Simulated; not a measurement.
# F on Pb(110): change of the work function

Aim: the work function of Pb(110) at several coverages of F (longbridge site), and the dipole that each adsorbate carries.

Main program and level: unnamed code; plane-wave DFT, PBE, built-in PAW, in the first sound run; inputs show where later runs differ.

### 1. The structure

The cell holds 5 atoms: 5 Pb. Its edges and angles: a = 4.950 Å, b = 3.500 Å, c = 25.000 Å, α = 90.0°, β = 90.0°, γ = 90.0°. Vacuum lies along c.

### 2. The clean slab

The bare slab comes first, as the zero from which every change is counted. The two lowest layers are held at bulk places and the upper ones relax. The dipole correction removes the false field that a one-sided slab makes across the periodic vacuum, so each face gets a flat vacuum level of its own.

Input file input.yaml:

```yaml
crystal:
  lattice:
    - [4.95, 0.0, 0.0]
    - [0.0, 3.5001785669, 0.0]
    - [0.0, 0.0, 25.0003571337]
  atoms:
    - { symbol: Pb, position: [0.0, 0.0, 0.3599948573] }
    - { symbol: Pb, position: [0.5, 0.5, 0.4299974287] }
    - { symbol: Pb, position: [0.0, 0.0, 0.5] }
    - { symbol: Pb, position: [0.5, 0.5, 0.5700025713] }
    - { symbol: Pb, position: [0.0, 0.0, 0.6400051427] }
kpoints:
  mp_grid: { grid: [6, 9, 1] }
hamiltonian:
  xc: pbe
scf:
  occupations: { method: fermi_dirac, width: 0.1 }
  convergence: { dr2_threshold: 1.0e-08 }
efield:
  axis: 3
  dipole_correction: true
  ramp_position: 0.97
  ramp_width: 0.06
relax:
  f_tol: 0.02
  max_steps: 60
  constraints: [{ sites: [0, 1] }]
output:
  write_potential: true
  write_density: true
  volumetric_format: npy
```

On the command line:

```bash
dft run input.yaml --threads 4 --pin off --max-ram 12288MiB --backend cpu --events-out ev --progress --plain --runs-dir out
```

Numbers of over 12 decimals in the logs are rounded to 6 here.

Output:

```text
Engine: dft, aarch64-unknown-linux-gnu
Pseudopotentials: kind: paw
Pseudopotential: Pb, paw, valence charge 14, recommended cutoff 420 eV (normal), Pb.paw
Functional definition: PBE
  parameter kappa = 0.804
  parameter beta = 0.066725
  exchange = pbe_x(kappa = kappa, mu = beta*pi^2/3)
  correlation = pbe_c(beta = beta)
Crystal: 5 atoms, lattice volume = 433.153 Å³
Basis set: ecut = 420 eV, 8469 PW (Γ), exchange–correlation on 72×48×360 points (8 copies of the dense FFT grid, shifted against one another)
Bands: 42, of which v1, the nominal top of the filled ones, is band 35 counted from 1 (34 counted from 0)
Symmetry: 4 space group operations
k-points: 20 of 54
Non-local potential: Pb, projectors of the file, l = 0: 2, l = 1: 2, l = 2: 2, l = 3: 2
PAW form: soft (Blöchl's): semilocal exchange-correlation on the pseudo side does not see the compensation charge
PAW one-centre angular grid: Pb, 590 points (default); XC on 64 Gauss nodes
Initial density: superposition of atomic densities (neutral atoms: chi_scale 0, normalization atom), corrected by the library's trained network
Initial wavefunctions: pseudopotential atomic-orbital guess
Functional: x = pbe(κ = 0.804, μ = 0.219515), c = pbe(β = 0.066725)
SCF iter   1: F=—  HF=-59531.308527 eV  |F-HF|=—  |Δ(HF+E_count)|=         —  Δρ=9.04e-4  dr2=2.51e-2  ethr=1.77e-3  p=0.000 e·Å  D=8.96e-15 V/Å  ΔV_dip=-0.00 eV  dr2_dipole=5.36e-8  V_vac-E_F(+/−)=3.57/3.57 eV  ⟨swp⟩=8.7  Hψ=3744  notcnv=0
efield: sawtooth ramp at fractional position 0.9700 (set: `efield.ramp_position`, or a place that a band, a saddle search or an elastic batch's reference lends), width 0.0600; the density the first Hamiltonian is built on has a dipole p = 0.000 e·Å; the dipole correction subtracts the counter field D = 8.96e-15 V/Å, which shifts the + side's vacuum level by -0.00 eV against the − side's; the planar-averaged density in the ramp window peaks in size at 7.3e-6 e/Å³
preconditioner: auto → LDOS  [metal: Δε(μ)=0.038 eV  Ē_g=15.531 eV  σ=0.100 eV  W_gap=0.09  n_scr=56 (ndim 8)  ℏωp=14.9 eV  f_vac=0.580  D(μ)=3.91/eV (n_scr^D=12)  β→1.0]
SCF iter   2: F=—  HF=-59531.309536 eV  |F-HF|=—  |Δ(HF+E_count)|=   1.01e-3  Δρ=3.46e-4  dr2=5.80e-4  ethr=3.58e-5  p=-0.000 e·Å  D=-2.64e-6 V/Å  ΔV_dip=0.00 eV  dr2_dipole=4.47e-8  V_vac-E_F(+/−)=3.64/3.64 eV  ⟨swp⟩=3.3  Hψ=1795  notcnv=0  defer=1
SCF iter   3: F=—  HF=-59531.309758 eV  |F-HF|=—  |Δ(HF+E_count)|=   2.22e-4  Δρ=2.55e-4  dr2=4.81e-4  ethr=8.28e-7  p=-0.000 e·Å  D=-9.42e-7 V/Å  ΔV_dip=0.00 eV  dr2_dipole=8.87e-10  V_vac-E_F(+/−)=3.66/3.66 eV  ⟨swp⟩=2.2  Hψ=1591  notcnv=0  defer=1
SCF iter   4: F=—  HF=-59531.309639 eV  |F-HF|=—  |Δ(HF+E_count)|=   1.19e-4  Δρ=4.75e-5  dr2=1.80e-5  ethr=6.87e-7  p=-0.000 e·Å  D=-5.70e-7 V/Å  ΔV_dip=0.00 eV  dr2_dipole=1.05e-9  V_vac-E_F(+/−)=3.67/3.67 eV  ⟨swp⟩=2.0  Hψ=1535  notcnv=0  defer=1
SCF iter   5: F=—  HF=-59531.309632 eV  |F-HF|=—  |Δ(HF+E_count)|=   6.63e-6  Δρ=1.89e-5  dr2=2.06e-6  ethr=2.58e-8  p=0.000 e·Å  D=2.22e-7 V/Å  ΔV_dip=-0.00 eV  dr2_dipole=5.69e-13  V_vac-E_F(+/−)=3.67/3.67 eV  ⟨swp⟩=2.0  Hψ=1539  notcnv=0  defer=1
SCF iter   6: F=—  HF=-59531.309660 eV  |F-HF|=—  |Δ(HF+E_count)|=   2.79e-5  Δρ=4.54e-6  dr2=2.53e-7  ethr=2.95e-9  p=0.000 e·Å  D=1.64e-7 V/Å  ΔV_dip=-0.00 eV  dr2_dipole=3.57e-12  V_vac-E_F(+/−)=3.67/3.67 eV  ⟨swp⟩=2.0  Hψ=1545  notcnv=0  defer=1
SCF iter   7: F=—  HF=-59531.309660 eV  |F-HF|=—  |Δ(HF+E_count)|=   1.06e-7  Δρ=1.02e-6  dr2=1.09e-8  ethr=3.62e-10  p=0.000 e·Å  D=4.84e-8 V/Å  ΔV_dip=-0.00 eV  dr2_dipole=1.59e-13  V_vac-E_F(+/−)=3.67/3.67 eV  ⟨swp⟩=2.9  Hψ=1638  notcnv=0  defer=1
SCF iter   8: F=-59531.309660 eV  HF=-59531.309660 eV  |F-HF|=4.37e-11  |Δ(HF+E_count)|=   1.26e-8  Δρ=2.81e-7  dr2=5.90e-10  ethr=1.43e-11  p=0.000 e·Å  D=8.51e-9 V/Å  ΔV_dip=-0.00 eV  dr2_dipole=3.32e-15  V_vac-E_F(+/−)=3.67/3.67 eV  ⟨swp⟩=9.2  Hψ=5533  notcnv=0
SCF 1 converged in 8 iterations: F = -59531.309660 eV  dr2 = 5.90e-10
  greatest PAW one-centre occupation: 0.979 electrons in one spin orbital (limit 2), on the Pb atom at site 4 (counted from 0), in its partial waves of l = 2
relax step   1: F+E_penalty+E_count = -59531.30966026 eV  Δ(F+E_penalty+E_count) = +0.000e0 eV  max|allowed force component| = 3.240e-1 eV/Å  Δτ_max = 0.0000 Å  (8 SCF iters, accepted)
Initial density: handed on by an earlier stage of this run
Initial wavefunctions: those handed on with the density
iter 1 solved again at ethr=1.41e-5 eV; its pass at ethr=3.10e-3 eV (dr2=9.86e-3 eV) is discarded
SCF iter   1: F=—  HF=-59531.335035 eV  |F-HF|=—  |Δ(HF+E_count)|=         —  Δρ=5.66e-4  dr2=1.09e-2  ethr=1.41e-5  p=0.000 e·Å  D=8.07e-8 V/Å  ΔV_dip=-0.00 eV  dr2_dipole=3.39e-3  V_vac-E_F(+/−)=3.68/3.68 eV  ⟨swp⟩=2.0  Hψ=2994  notcnv=0  defer=2
efield: sawtooth ramp at fractional position 0.9700 (set: `efield.ramp_position`, or a place that a band, a saddle search or an elastic batch's reference lends), width 0.0600; the density the first Hamiltonian is built on has a dipole p = 0.000 e·Å; the dipole correction subtracts the counter field D = 8.07e-8 V/Å, which shifts the + side's vacuum level by -0.00 eV against the − side's; the planar-averaged density in the ramp window peaks in size at 4.5e-7 e/Å³
preconditioner: auto → LDOS  [metal: Δε(μ)=0.011 eV  Ē_g=15.551 eV  σ=0.100 eV  W_gap=0.03  n_scr=56 (ndim 8)  ℏωp=14.9 eV  f_vac=0.581  D(μ)=3.94/eV (n_scr^D=12)  β→1.0]
SCF iter   2: F=—  HF=-59531.334228 eV  |F-HF|=—  |Δ(HF+E_count)|=   8.07e-4  Δρ=1.55e-4  dr2=8.50e-4  ethr=1.41e-5  p=-0.002 e·Å  D=-8.05e-4 V/Å  ΔV_dip=0.02 eV  dr2_dipole=2.88e-4  V_vac-E_F(+/−)=3.69/3.67 eV  ⟨swp⟩=1.5  Hψ=848  notcnv=0  defer=2
SCF iter   3: F=—  HF=-59531.334272 eV  |F-HF|=—  |Δ(HF+E_count)|=   4.33e-5  Δρ=1.08e-4  dr2=7.84e-5  ethr=1.21e-6  p=-0.002 e·Å  D=-8.61e-4 V/Å  ΔV_dip=0.02 eV  dr2_dipole=7.25e-6  V_vac-E_F(+/−)=3.69/3.67 eV  ⟨swp⟩=3.0  Hψ=1617  notcnv=0  defer=2
SCF iter   4: F=—  HF=-59531.334250 eV  |F-HF|=—  |Δ(HF+E_count)|=   2.20e-5  Δρ=2.41e-5  dr2=8.84e-6  ethr=1.12e-7  p=-0.002 e·Å  D=-8.13e-4 V/Å  ΔV_dip=0.02 eV  dr2_dipole=1.20e-6  V_vac-E_F(+/−)=3.69/3.67 eV  ⟨swp⟩=2.0  Hψ=1539  notcnv=0  defer=2
SCF iter   5: F=—  HF=-59531.334281 eV  |F-HF|=—  |Δ(HF+E_count)|=   3.18e-5  Δρ=5.79e-6  dr2=4.61e-7  ethr=1.26e-8  p=-0.002 e·Å  D=-7.61e-4 V/Å  ΔV_dip=0.02 eV  dr2_dipole=3.38e-9  V_vac-E_F(+/−)=3.69/3.67 eV  ⟨swp⟩=2.9  Hψ=1583  notcnv=0  defer=2
SCF iter   6: F=—  HF=-59531.334281 eV  |F-HF|=—  |Δ(HF+E_count)|=   7.40e-8  Δρ=2.87e-6  dr2=6.06e-8  ethr=6.59e-10  p=-0.002 e·Å  D=-7.18e-4 V/Å  ΔV_dip=0.02 eV  dr2_dipole=4.79e-9  V_vac-E_F(+/−)=3.69/3.67 eV  ⟨swp⟩=2.8  Hψ=1572  notcnv=0  defer=2
SCF iter   7: F=-59531.334281 eV  HF=-59531.334281 eV  |F-HF|=3.74e-9  |Δ(HF+E_count)|=   2.82e-9  Δρ=5.51e-7  dr2=2.33e-9  ethr=1.43e-11  p=-0.002 e·Å  D=-7.02e-4 V/Å  ΔV_dip=0.02 eV  dr2_dipole=3.54e-10  V_vac-E_F(+/−)=3.69/3.67 eV  ⟨swp⟩=9.9  Hψ=6214  notcnv=0
SCF 2 converged in 7 iterations: F = -59531.334281 eV  dr2 = 2.33e-9
  greatest PAW one-centre occupation: 0.979 electrons in one spin orbital (limit 2), on the Pb atom at site 0 (counted from 0), in its partial waves of l = 2
relax step   2: F+E_penalty+E_count = -59531.33428150 eV  Δ(F+E_penalty+E_count) = -2.462e-2 eV  max|allowed force component| = 9.831e-2 eV/Å  Δτ_max = 0.1002 Å  (7 SCF iters, accepted)
SCF iter   1: F=—  HF=-59531.337286 eV  |F-HF|=—  |Δ(HF+E_count)|=         —  Δρ=2.97e-4  dr2=9.08e-4  ethr=3.44e-5  p=-0.002 e·Å  D=-7.02e-4 V/Å  ΔV_dip=0.02 eV  dr2_dipole=2.04e-4  V_vac-E_F(+/−)=3.69/3.68 eV  ⟨swp⟩=3.8  Hψ=2238  notcnv=0  defer=3
efield: sawtooth ramp at fractional position 0.9700 (set: `efield.ramp_position`, or a place that a band, a saddle search or an elastic batch's reference lends), width 0.0600; the density the first Hamiltonian is built on has a dipole p = -0.002 e·Å; the dipole correction subtracts the counter field D = -7.02e-4 V/Å, which shifts the + side's vacuum level by +0.02 eV against the − side's; the planar-averaged density in the ramp window peaks in size at 5.2e-7 e/Å³
preconditioner: auto → LDOS  [metal: Δε(μ)=0.014 eV  Ē_g=15.566 eV  σ=0.100 eV  W_gap=0.03  n_scr=56 (ndim 8)  ℏωp=14.9 eV  f_vac=0.582  D(μ)=3.95/eV (n_scr^D=12)  β→1.0]
SCF iter   2: F=—  HF=-59531.337177 eV  |F-HF|=—  |Δ(HF+E_count)|=   1.09e-4  Δρ=8.02e-5  dr2=5.76e-5  ethr=1.30e-6  p=-0.003 e·Å  D=-1.13e-3 V/Å  ΔV_dip=0.03 eV  dr2_dipole=3.45e-6  V_vac-E_F(+/−)=3.70/3.67 eV  ⟨swp⟩=2.0  Hψ=1201  notcnv=0  defer=3
SCF iter   3: F=—  HF=-59531.337190 eV  |F-HF|=—  |Δ(HF+E_count)|=   1.26e-5  Δρ=4.85e-5  dr2=1.71e-5  ethr=8.23e-8  p=-0.003 e·Å  D=-1.15e-3 V/Å  ΔV_dip=0.03 eV  dr2_dipole=2.49e-7  V_vac-E_F(+/−)=3.70/3.67 eV  ⟨swp⟩=2.0  Hψ=1555  notcnv=0  defer=3
SCF iter   4: F=—  HF=-59531.337192 eV  |F-HF|=—  |Δ(HF+E_count)|=   2.30e-6  Δρ=1.69e-5  dr2=1.97e-6  ethr=2.44e-8  p=-0.003 e·Å  D=-1.13e-3 V/Å  ΔV_dip=0.03 eV  dr2_dipole=6.23e-9  V_vac-E_F(+/−)=3.70/3.67 eV  ⟨swp⟩=2.0  Hψ=1550  notcnv=0  defer=3
SCF iter   5: F=—  HF=-59531.337224 eV  |F-HF|=—  |Δ(HF+E_count)|=   3.16e-5  Δρ=3.86e-6  dr2=1.31e-7  ethr=2.81e-9  p=-0.003 e·Å  D=-1.11e-3 V/Å  ΔV_dip=0.03 eV  dr2_dipole=2.23e-8  V_vac-E_F(+/−)=3.70/3.67 eV  ⟨swp⟩=2.0  Hψ=1498  notcnv=0  defer=3
SCF iter   6: F=—  HF=-59531.337224 eV  |F-HF|=—  |Δ(HF+E_count)|=   3.14e-8  Δρ=1.68e-6  dr2=2.43e-8  ethr=1.87e-10  p=-0.003 e·Å  D=-1.09e-3 V/Å  ΔV_dip=0.03 eV  dr2_dipole=2.19e-10  V_vac-E_F(+/−)=3.70/3.67 eV  ⟨swp⟩=2.0  Hψ=1549  notcnv=0  defer=3
SCF iter   7: F=-59531.337224 eV  HF=-59531.337224 eV  |F-HF|=1.80e-9  |Δ(HF+E_count)|=   5.62e-9  Δρ=3.54e-7  dr2=1.12e-9  ethr=1.43e-11  p=-0.003 e·Å  D=-1.09e-3 V/Å  ΔV_dip=0.03 eV  dr2_dipole=1.92e-10  V_vac-E_F(+/−)=3.70/3.67 eV  ⟨swp⟩=9.5  Hψ=5708  notcnv=0
SCF 3 converged in 7 iterations: F = -59531.337224 eV  dr2 = 1.12e-9
relax step   3: F+E_penalty+E_count = -59531.33722378 eV  Δ(F+E_penalty+E_count) = -2.942e-3 eV  max|allowed force component| = 1.296e-2 eV/Å  Δτ_max = 0.0374 Å  (7 SCF iters, accepted)
NSCF: frozen V_eff on 20 k-points
the band table was solved once a step of the walk had ended and its energy, with any forces and stress, was formed, with the checks that follow a solve (4236 applications of the Hamiltonian). They found nothing against the state; the energy, forces and stress were not computed again (output.eigenvalues in the input reference)
WARN: The output density's exchange-correlation potential varies sharply where the density is thin. Do not read a vacuum level from v_tot or v_xc, or from such a field of the output density. On a cell that repeats whose density bears no net charge and no dipole along the vacuum's axis use v_es (v_loc + v_h of the components); under efield.dipole_correction with no amplitude use v_es + v_field, which holds any externa [...]
SCF converged after 7 iterations
Free energy (F): -59531.337224 eV
Harris-Foulkes:  -59531.337224 eV  (|F-HF|=1.80e-9)
Internal energy: -59531.217608 eV  (E = F + TS)
E sigma→0 (E₀):  -59531.277416 eV
Entropy (-TS):   -0.119615 eV (-23.923 meV/atom)
Fermi energy:    1.449110 eV
Dipole field:    D = -0.001073 V/Å  (p = -0.002570 e·Å, saw-weighted, corrected)
Work function:   Φ+ = 3.6981 eV   Φ− = 3.6713 eV
Levels:          The Fermi level and band energies are counted from a zero that moves with the ramp; work functions are not
--- Per-component energies (eV) ---
  E_band       = -846.001258
  E_kinetic    = 1441.341269
  E_local      = -50659.056200  (includes V_loc(G=0)·N_el)
  E_nonlocal   = 1747.590114
  E_hartree    = 24478.520930
  E_xc         = -1101.375292
  E_vxc        = -658.990617  (∫ρ·V_xc dr)
  E_paw        = -52027.904077  (= ΣΔE_a)
  E_vpaw       = -1673.925556  (= ΣTr[D̂ρ^β])
  E_aug_tail   = 0.000243  (compensation charges beyond the density's cutoff)
  E_efield     = 0.000001  (sawtooth field / dipole correction)
  E_vefield    = 0.001088  (∫n·V_field dr)
  E_ewald      = 16589.665404
  E_smearing   = -0.119615  (= −TS)
  E_closure    = 0.000000  (closes the sum)
  Σ components = -59531.337224   (vs F -59531.337224, Δ=0.00e0)
--- Forces (eV/Å), atoms counted from 1 ---
  atom   1  Pb     0.00000000     0.00000000     0.22668086
  atom   2  Pb     0.00000000     0.00000000    -0.22507630
  atom   3  Pb     0.00000000     0.00000000    -0.01295983
  atom   4  Pb     0.00000000     0.00000000     0.00259873
  atom   5  Pb     0.00000000     0.00000000     0.00875680
  max |Σ_I F_I| component: 2.61e-7 eV/Å
--- Band table (eV; the first three rows and the last of 20) ---
  k-point 0: bands = [... 31 lower, -0.0954, 0.0669, 0.5492, 1.9367, 2.0225, 2.2347, 3.9987, 4.3182, ... 3 higher]
  k-point 1: bands = [... 31 lower, 0.0817, 0.1172, 0.6413, 1.9788, 2.1630, 2.3799, 2.7503, 3.7768, ... 3 higher]
  k-point 2: bands = [... 31 lower, 0.0167, 0.5267, 0.6002, 1.1348, 2.0372, 2.1432, 2.5579, 2.8464, ... 3 higher]
  k-point 19: bands = [... 31 lower, -2.0262, -1.0827, -0.9651, 0.2260, 0.8160, 0.8752, 2.4011, 2.8905, ... 3 higher]
--- Relaxed structure (3 steps of the walk, 3 accepted, 0 SCFs on fresh bases) ---
  F+E_penalty+E_count = -59531.33722378 eV   max|allowed force component| = 1.296e-2 eV/Å
  atoms:
    - { symbol: Pb, position: [0.0, 0.0, 0.359995] }
    - { symbol: Pb, position: [0.5, 0.5, 0.429997] }
    - { symbol: Pb, position: [0.0, 0.0, 0.500185] }
    - { symbol: Pb, position: [0.5, 0.5, 0.575207] }
    - { symbol: Pb, position: [0.0, 0.0, 0.637503] }
```

Run time: 26 s. Hardware: 4 threads of Arm Neoverse V1, shared host; peak memory 0.87 GiB; 99 s of CPU time.

Step by step:

| step | energy less that of the first step (eV) | largest force component (eV/Å) |
| --- | --- | --- |
| 1 | 0.0000 | 0.3240 |
| 2 | -0.0246 | 0.0983 |
| 3 | -0.0276 | 0.0130 |

Forces are held to the 4 operations that the run works with; a distortion that breaks them can't arise in this run.

The atoms that moved most (Å):

| atom | dx | dy | dz | length |
| --- | --- | --- | --- | --- |
| Pb4 | 0.000 | 0.000 | 0.130 | 0.130 |
| Pb5 | 0.000 | 0.000 | -0.063 | 0.063 |

Numbers from this step:

```
energy at zero smearing        : -59531.2774 eV
work function, upper face      : 3.698 eV
work function, lower face      : 3.671 eV
dipole along the normal        : -0.002570 e·Å
step between the vacuum levels : 0.02684 eV
```

Running mean over 1.75 Å of the planar mean; the ramp of the sawtooth is left out. Table of electron's electrostatic potential energy less the Fermi level by z:

| z (Å) | electron's electrostatic potential energy less the Fermi level (eV) |
| --- | --- |
| 3.5 | 3.67 |
| 4.0 | 3.67 |
| 4.5 | 3.67 |
| 5.0 | 3.67 |
| 5.5 | 3.66 |
| 6.0 | 3.63 |
| 6.5 | 3.53 |
| 7.0 | 3.22 |
| 7.5 | 2.09 |
| 8.0 | -0.316 |
| 8.5 | -2.93 |
| 9.0 | -4.77 |
| 9.5 | -5.33 |
| 10.0 | -5.44 |
| 10.5 | -5.45 |
| 11.0 | -5.45 |
| 11.5 | -5.47 |
| 12.0 | -5.47 |
| 12.5 | -5.33 |
| 13.0 | -4.96 |
| 13.5 | -4.88 |
| 14.0 | -5.13 |
| 14.5 | -6.00 |
| 15.0 | -6.43 |
| 15.5 | -6.25 |
| 16.0 | -5.09 |
| 16.5 | -2.71 |
| 17.0 | 0.0124 |
| 17.5 | 2.34 |
| 18.0 | 3.31 |
| 18.5 | 3.58 |
| 19.0 | 3.66 |
| 19.5 | 3.69 |
| 20.0 | 3.69 |
| 20.5 | 3.70 |
| 21.0 | 3.70 |
| 21.5 | 3.70 |

The relaxation took 3 steps and lowered the energy by 0.028 eV; the largest force on the free atoms ends at 0.013 eV/Å.

The work function of the upper face is 3.70 eV.

(Part 1 of 5 ends here.)

[Logs are printed without paths, hosts, clocks, repeated set-up lines and the standing remarks that a program may print on its own settings, such as how far it seeks lower states.]

[Hosts, paths, dates, database ids (printed as entryN), source tags and the programs' standing remarks are cut or masked in the printed files.]

[Maps of the electrostatic potential energy from the program leave out the sawtooth potential of an applied field or a dipole correction, so their vacuum need not be flat; planar profiles and work functions include it.]
